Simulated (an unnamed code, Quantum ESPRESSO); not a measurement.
# Screening and band shifts of Ti2NCl2 MXene, 1 layer, part 2 of 7

How does Ti2NCl2 MXene, 1 layer respond to a gate-like field without added charge?

Quantum ESPRESSO 7.5; plane-wave DFT, vdW-DF-cx, GBRV ultrasoft pseudopotentials made under PBE; geometry and cross-check by the unnamed code with PAW datasets.

So far: Starting point; Relaxation with the unnamed code.

## Step 3: Ground state: no field

The zero-field run is the reference. tefield and dipfield are on already, so that all runs share k-points and boundary.

Level of this step: plane-wave DFT, vdW-DF-cx, GBRV ultrasoft pseudopotentials made under PBE (Quantum ESPRESSO 7.5). input_dft overrides the functional of the files.

The input, f0.in:

```
&control
  prefix = 'f0'
  outdir = './out'
  pseudo_dir = './pseudo'
  calculation = 'scf'
  tprnfor = .true.
  tefield = .true.
  dipfield = .true.
/
&system
  ibrav = 0
  nat = 5
  ntyp = 3
  ecutwfc = 40
  ecutrho = 200
  input_dft = 'vdw-df-cx'
  occupations = 'smearing'
  smearing = 'fd'
  degauss = 0.004
  edir = 3
  emaxpos = 0.97
  eopreg = 0.04
  eamp = 0.0
/
&electrons
  conv_thr = 1e-09
  mixing_beta = 0.4
  electron_maxstep = 120
  mixing_mode = 'plain'
/
ATOMIC_SPECIES
  Cl  35.4500  cl_pbe_v1.4.uspp.F.UPF
  Ti  47.8670  ti_pbe_v1.4.uspp.F.UPF
  N   14.0070  n_pbe_v1.2.uspp.F.UPF
CELL_PARAMETERS angstrom
  3.23399195550872 0.00000000000000 0.00000000000000
  -1.61699597775436 2.80071918910506 0.00000000000000
  0.00000000000000 0.00000000000000 22.85066623300000
ATOMIC_POSITIONS crystal
  Cl  0.333333333333 0.666666666667 0.381890484017
  Ti  0.666666666667 0.333333333333 0.455505861667
  N   0.000000000000 0.000000000000 0.500000001297
  Ti  0.333333333333 0.666666666667 0.544494138624
  Cl  0.666666666667 0.333333333333 0.618109514396
K_POINTS automatic
  12 12 1 0 0 0
```

Run with:

```
OMP_NUM_THREADS=1 mpirun -n 4 pw.x -nk 4 -in f0.in > f0.out
```

Output:

```text
Program PWSCF v.7.5 starts
[citation notice left out]

     Parallel version (MPI & OpenMP), running on       4 processor cores
     Number of MPI processes:                 4
     Threads/MPI process:                     1

     MPI processes distributed on     1 nodes
[...]
Current dimensions of program PWSCF are:
     Max number of different atomic species (ntypx) = 10
     Max number of k-points (npk) =  40000
     Max angular momentum in pseudopotentials (lmaxx) =  4
     Presently no symmetry can be used with electric field

     IMPORTANT: XC functional enforced from input :
     Exchange-correlation= VDW-DF-CX
                           (   1   4  27   0   1   0   0)
     Any further DFT definition will be discarded
     Please, verify this is what you really want

     K-points division:     npool     =       4
     Subspace diagonalization in iterative solution of the eigenvalue problem:
     a serial algorithm will be used

     G-vector sticks info
     --------------------
     sticks:   dense  smooth     PW     G-vecs:    dense   smooth      PW
     Sum         511     421    139                66753    47849    9323

     Using Slab Decomposition

     bravais-lattice index     =            0
     lattice parameter (alat)  =       6.1114  a.u.
     unit-cell volume          =    1396.7027 (a.u.)^3
     number of atoms/cell      =            5
     number of atomic types    =            3
     number of electrons       =        43.00
     number of Kohn-Sham states=           26
     kinetic-energy cutoff     =      40.0000  Ry
     charge density cutoff     =     200.0000  Ry
     scf convergence threshold =      1.0E-09
     mixing beta               =       0.4000
     number of iterations used =            8  plain     mixing
     Exchange-correlation= VDW-DF-CX
                           (   1   4  27   0   1   0   0)

     celldm(1)=   6.111359  celldm(2)=   0.000000  celldm(3)=   0.000000
     celldm(4)=   0.000000  celldm(5)=   0.000000  celldm(6)=   0.000000

     crystal axes: (cart. coord. in units of alat)
               a(1) = (   1.000000   0.000000   0.000000 )
               a(2) = (  -0.500000   0.866025   0.000000 )
               a(3) = (   0.000000   0.000000   7.065777 )

     reciprocal axes: (cart. coord. in units 2 pi/alat)
               b(1) = (  1.000000  0.577350 -0.000000 )
               b(2) = (  0.000000  1.154701  0.000000 )
               b(3) = (  0.000000 -0.000000  0.141527 )

     PseudoPot. # 1 for Cl read from file:
     ./pseudo/cl_pbe_v1.4.uspp.F.UPF
     Pseudo is Ultrasoft + core correction, Zval =  7.0
     Generated by new atomic code, or converted to UPF format
     Using radial grid of  909 points,  6 beta functions with:
                l(1) =   0
                l(2) =   0
                l(3) =   1
                l(4) =   1
                l(5) =   2
                l(6) =   2
     Q(r) pseudized with  8 coefficients,  rinner =    1.300   1.300   1.300
                                                       1.300   1.300

     PseudoPot. # 2 for Ti read from file:
     ./pseudo/ti_pbe_v1.4.uspp.F.UPF
     Pseudo is Ultrasoft + core correction, Zval = 12.0
     Generated by new atomic code, or converted to UPF format
     Using radial grid of  851 points,  6 beta functions with:
                l(1) =   0
                l(2) =   0
                l(3) =   1
                l(4) =   1
                l(5) =   2
                l(6) =   2
     Q(r) pseudized with  6 coefficients,  rinner =    1.000   1.000   1.000
                                                       1.000   1.000

     PseudoPot. # 3 for N  read from file:
     ./pseudo/n_pbe_v1.2.uspp.F.UPF
     Pseudo is Ultrasoft + core correction, Zval =  5.0
     Generated by new atomic code, or converted to UPF format
     Using radial grid of  729 points,  4 beta functions with:
                l(1) =   0
                l(2) =   0
                l(3) =   1
                l(4) =   1
     Q(r) pseudized with  8 coefficients,  rinner =    0.900   0.900   0.900

     atomic species   valence    mass     pseudopotential
     Cl                7.00    35.45000     Cl( 1.00)
     Ti               12.00    47.86700     Ti( 1.00)
     N                 5.00    14.00700     N ( 1.00)

     No symmetry found

   Cartesian axes

     site n.     atom                  positions (alat units)
         1        Cl     tau(   1) = (  -0.0000000   0.5773503   2.6983530  )
         2        Ti     tau(   2) = (   0.5000000   0.2886751   3.2185029  )
         3        N      tau(   3) = (   0.0000000   0.0000000   3.5328885  )
         4        Ti     tau(   4) = (  -0.0000000   0.5773503   3.8472742  )
         5        Cl     tau(   5) = (   0.5000000   0.2886751   4.3674240  )

     number of k points=    74  Fermi-Dirac smearing, width (Ry)=  0.0040
                       cart. coord. in units 2pi/alat
        k(    1) = (   0.0000000   0.0000000   0.0000000), wk =   0.0138889
        k(    2) = (   0.0000000   0.0962250   0.0000000), wk =   0.0277778
        k(    3) = (   0.0000000   0.1924501   0.0000000), wk =   0.0277778
        k(    4) = (   0.0000000   0.2886751   0.0000000), wk =   0.0277778
        k(    5) = (   0.0000000   0.3849002   0.0000000), wk =   0.0277778
        k(    6) = (   0.0000000   0.4811252   0.0000000), wk =   0.0277778
        k(    7) = (   0.0000000  -0.5773503   0.0000000), wk =   0.0138889
        k(    8) = (   0.0833333   0.0481125   0.0000000), wk =   0.0277778
        k(    9) = (   0.0833333   0.1443376   0.0000000), wk =   0.0277778
        k(   10) = (   0.0833333   0.2405626   0.0000000), wk =   0.0277778
[...]
k(   74) = (  -0.5000000  -0.8660254   0.0000000), wk =   0.0138889

     Dense  grid:    66753 G-vectors     FFT dimensions: (  27,  27, 200)

     Smooth grid:    47849 G-vectors     FFT dimensions: (  25,  25, 180)

     Check: negative core charge=   -0.000002

     Initial potential from superposition of free atoms

     starting charge      40.9999, renormalised to      43.0000

     negative rho (up, down):  3.797E-02 0.000E+00

     %%%%%%%%%%%%%%%%%%%%%%%%%%%%%%%%%%%%%%%%%%%%%%%%%%%%%%%%%%%%%%%%%%%%%%%%
     %                                                                      %
     % You are using vdW-DF, which was implemented by the Thonhauser group. %
[...]
iteration # 11     ecut=    40.00 Ry     beta= 0.40
[...]
negative rho (up, down):  3.458E-02 0.000E+00

[...]
Dipole               -0.0003 Ry au,         -0.0008 Debye
[...]
total energy              =    -325.70299349 Ry
     estimated scf accuracy    <       0.01225481 Ry

     iteration # 12     ecut=    40.00 Ry     beta= 0.40
[...]
negative rho (up, down):  3.479E-02 0.000E+00

[...]
Dipole                0.0011 Ry au,          0.0027 Debye
[...]
total energy              =    -325.70423343 Ry
     estimated scf accuracy    <       0.00016989 Ry

     iteration # 13     ecut=    40.00 Ry     beta= 0.40
[...]
c_bands:  2 eigenvalues not converged
     c_bands:  1 eigenvalues not converged
     c_bands:  1 eigenvalues not converged
[...]
negative rho (up, down):  3.476E-02 0.000E+00

[...]
Dipole                0.0001 Ry au,          0.0002 Debye
[...]
total energy              =    -325.70433887 Ry
     estimated scf accuracy    <       0.00010032 Ry

     iteration # 14     ecut=    40.00 Ry     beta= 0.40
[...]
negative rho (up, down):  3.495E-02 0.000E+00

[...]
Dipole                0.0007 Ry au,          0.0017 Debye
[...]
total energy              =    -325.70433683 Ry
     estimated scf accuracy    <       0.00001044 Ry

     iteration # 15     ecut=    40.00 Ry     beta= 0.40
[...]
negative rho (up, down):  3.501E-02 0.000E+00

[...]
Dipole                0.0001 Ry au,          0.0003 Debye
[...]
total energy              =    -325.70433865 Ry
     estimated scf accuracy    <       0.00000865 Ry

     iteration # 16     ecut=    40.00 Ry     beta= 0.40
[...]
negative rho (up, down):  3.500E-02 0.000E+00

[...]
Dipole               -0.0004 Ry au,         -0.0011 Debye
[...]
total energy              =    -325.70433678 Ry
     estimated scf accuracy    <       0.00000629 Ry

     iteration # 17     ecut=    40.00 Ry     beta= 0.40
[...]
negative rho (up, down):  3.499E-02 0.000E+00

[...]
Dipole                0.0000 Ry au,          0.0000 Debye
[...]
total energy              =    -325.70433870 Ry
     estimated scf accuracy    <       0.00000389 Ry

     iteration # 18     ecut=    40.00 Ry     beta= 0.40
[...]
negative rho (up, down):  3.500E-02 0.000E+00

[...]
Dipole                0.0000 Ry au,          0.0001 Debye
[...]
total energy              =    -325.70433814 Ry
     estimated scf accuracy    <       0.00000084 Ry

     iteration # 19     ecut=    40.00 Ry     beta= 0.40
[...]
negative rho (up, down):  3.499E-02 0.000E+00

[...]
Dipole                0.0000 Ry au,          0.0000 Debye
[...]
total energy              =    -325.70433845 Ry
     estimated scf accuracy    <       0.00000003 Ry

     iteration # 20     ecut=    40.00 Ry     beta= 0.40
[...]
negative rho (up, down):  3.499E-02 0.000E+00

[...]
Dipole                0.0000 Ry au,          0.0000 Debye
[...]
End of self-consistent calculation

          k = 0.0000 0.0000 0.0000 (  5967 PWs)   bands (ev):

   -56.3847 -56.2644 -32.9759 -32.5726 -32.5726 -32.5069 -32.4613 -32.4612
   -16.3444 -16.1670 -14.3563  -6.1055  -4.5258  -4.3044  -4.3044  -2.9158
    -2.2421  -2.2421  -1.6964  -1.6964   0.4721   0.4721   1.6813   2.4067
     2.5981   2.5981

          k = 0.0000 0.0962 0.0000 (  5955 PWs)   bands (ev):

   -56.3812 -56.2644 -32.9707 -32.6092 -32.5808 -32.4918 -32.4720 -32.4603
   -16.2774 -16.1159 -14.3385  -5.9984  -4.8506  -4.2678  -3.9642  -3.0446
    -2.4380  -2.2988  -2.1181  -1.8332   0.3970   0.6051   1.6772   2.2839
     2.6138   2.7335

          k = 0.0000 0.1925 0.0000 (  5921 PWs)   bands (ev):

   -56.3711 -56.2649 -32.9578 -32.6805 -32.6019 -32.5081 -32.4714 -32.4592
   -16.0915 -15.9718 -14.2891  -5.7057  -5.1537  -4.1743  -3.6446  -3.5592
    -3.0510  -2.7062  -2.4578  -2.1256   0.1137   0.9225   1.6666   2.2100
     2.6526   2.7724

          k = 0.0000 0.2887 0.0000 (  5953 PWs)   bands (ev):

   -56.3563 -56.2666 -32.9438 -32.7612 -32.6283 -32.5416 -32.4708 -32.4601
   -15.8313 -15.7640 -14.2160  -5.4667  -5.1437  -4.3596  -4.0901  -4.0691
    -3.4312  -2.8911  -2.6745  -2.4040  -0.2738   1.3182   1.6848   2.3737
     2.7163   2.8613

          k = 0.0000 0.3849 0.0000 (  5954 PWs)   bands (ev):

   -56.3395 -56.2703 -32.9370 -32.8345 -32.6529 -32.5616 -32.4827 -32.4626
   -15.5661 -15.5419 -14.1277  -5.6416  -5.0331  -4.9394  -4.5934  -4.0062
    -3.4498  -3.0832  -2.8621  -2.6005  -0.6002   1.7244   1.8579   2.6727
     2.8108   2.9168

          k = 0.0000 0.4811 0.0000 (  5970 PWs)   bands (ev):

   -56.3247 -56.2754 -32.9409 -32.8825 -32.6702 -32.5609 -32.5024 -32.4652
   -15.3757 -15.3661 -14.0438  -6.0835  -5.4909  -5.0200  -4.2511  -3.9986
    -3.5342  -3.2796  -2.9709  -2.7048  -0.8060   2.0645   2.1837   2.8895
     2.9131   2.9762

[...]
the Fermi energy is     1.2265 ev

!    total energy              =    -325.70433848 Ry
     estimated scf accuracy    <          6.2E-10 Ry
     smearing contrib. (-TS)   =      -0.00147868 Ry
     internal energy E=F+TS    =    -325.70285979 Ry

     The total energy is F=E-TS. E is the sum of the following terms:
     one-electron contribution =   -2851.66185043 Ry
     hartree contribution      =    1428.05495549 Ry
     xc contribution           =     -60.43874014 Ry
     ewald contribution        =    1158.34277529 Ry
     electric field correction =       0.00000000 Ry

     convergence has been achieved in  20 iterations

     negative rho (up, down):  3.499E-02 0.000E+00

     Forces acting on atoms (cartesian axes, Ry/au):

     atom    1 type  1   force =     0.00000002    0.00000013    0.00888380
     atom    2 type  2   force =    -0.00000001   -0.00000010    0.00272606
     atom    3 type  3   force =    -0.00000003   -0.00000002    0.00000102
     atom    4 type  2   force =    -0.00000007   -0.00000007   -0.00272699
     atom    5 type  1   force =     0.00000009    0.00000006   -0.00888389

     Total force =     0.013142     Total SCF correction =     0.000066

[...]
=------------------------------------------------------------------------------=
   JOB DONE.
=------------------------------------------------------------------------------=
[...]
[key lines of the parts left out:]
Dipole field          0.0000 Ry au,
```

Read from the output:

- free energy: -4431.4333 eV
- energy at zero smearing: -4431.4232 eV
- Fermi energy: 1.226 eV
- dipole along the normal: 0 e·Å

The run needed 20 iterations to bring the estimated error under 1e-09 Ry; the largest force on any atom, held or free, is 0.23 eV/Å.

## Step 4: Potential by pp.x

The vacuum level is read from the electrostatic potential (plot_num = 11), averaged over planes.

The input, f0.pot.in:

```
&inputpp
  prefix = 'f0'
  outdir = './out'
  filplot = 'f0.pot.dat'
  plot_num = 11
/
```

Run with:

```
OMP_NUM_THREADS=1 mpirun -n 4 pp.x -in f0.pot.in > f0.pot.out
```

Numbers from this step:

- work function of the upper face: 4.448 eV
- slope of the potential above: 9.14e-6 eV/Å
- upper vacuum line continued to the top atoms, over the Fermi level: 4.448 eV
- work function of the lower face: 4.448 eV
- slope of the potential below: -8.76e-6 eV/Å
- lower vacuum line continued to the bottom atoms, over the Fermi level: 4.448 eV

The vacuum is flat to 0.1 meV/Å, so its level is well defined. Inside the slab the curve depends on the local part of the pseudopotentials; only the vacuum level has a meaning of its own.

(Part 2 of 7 ends here.)

[Logs are printed without paths, hosts, clocks, repeated set-up lines and the standing remarks that a program may print on its own settings, such as how far it seeks lower states.]

[Hosts, paths, dates, database ids (printed as entryN), source tags and the programs' standing remarks are cut or masked in the printed files.]

[Maps of the electrostatic potential energy from the unnamed code leave out the sawtooth potential of an applied field or a dipole correction, so their vacuum need not be flat; planar profiles and work functions include it.]
